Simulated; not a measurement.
Entries from a set of simulations; values are calculated unless marked as measured.

Molecular dynamics of generalised stacking fault on (110) of a KCl-RbCl solid solution (80 atoms). The cell holds 80 atoms: 13 Rb, 40 Cl and 27 K. Cell: a = 7.339 Å, b = 10.379 Å, c = 26.050 Å, α = 90.0°, β = 89.3°, γ = 90.0°. It derives from KCl and RbCl. CsCl-type KCl (a = 3.6697 A), cell with z along [110], 2 x 2 x 5 periods; the third cell vector is tilted by 0.083 of [001] and lengthened by 0.1 A, so the cell holds one fault; displaced by a Gaussian of 0.01 A; 13 of 40 K sites given to Rb at random (lattice constant by Vegard's rule between KCl and RbCl). The structure's axis is c. The calculation used Kohn-Sham DFT, PBE, PAW (set soft_2), plane waves, with cutoff 420 eV, 2×1×1 k-mesh, Gaussian occupations, smearing width 0.05 eV in one of its runs. The mean temperature, second half is 121.9 K, the temperature swing, second half is 30.93 K and the slope of the conserved energy against time, by least squares is 0.1029 meV/atom/ps. The free energy per atom is -1591.4988 eV/atom, the density is 3 g/cm³ and the pressure is 5.277 GPa. The r.m.s. force component is 0.1973 eV/Å. The spacing of highest filled and lowest empty level is 5.425 eV and the wall time of the 2 DFT runs is 5 min. It took 3 runs, 5 min in all on 8 threads of Arm Neoverse V2, shared host (the runs of this entry). Over the second half of 96 fs the temperature averages 122 K, rising from about 96 to 169 K (means over the first and last quarter of that half). The conserved energy stays within 0.018 meV/atom, peak to peak. The mean temperature of 122 K lies well off the 300 K of the input, so the thermostat hasn't yet brought the run to equilibrium. The run spans 0.10 ps, too short for its means to be equilibrium values. The pressure of 5.3 GPa is that of one thermal frame at a volume set beforehand, without the kinetic term. The host structure and its lattice constant were typed by rule, without a check against the phase diagram.

[Hosts, paths, dates, database ids (printed as entryN), source tags and the programs' standing remarks are cut or masked in the printed files.]
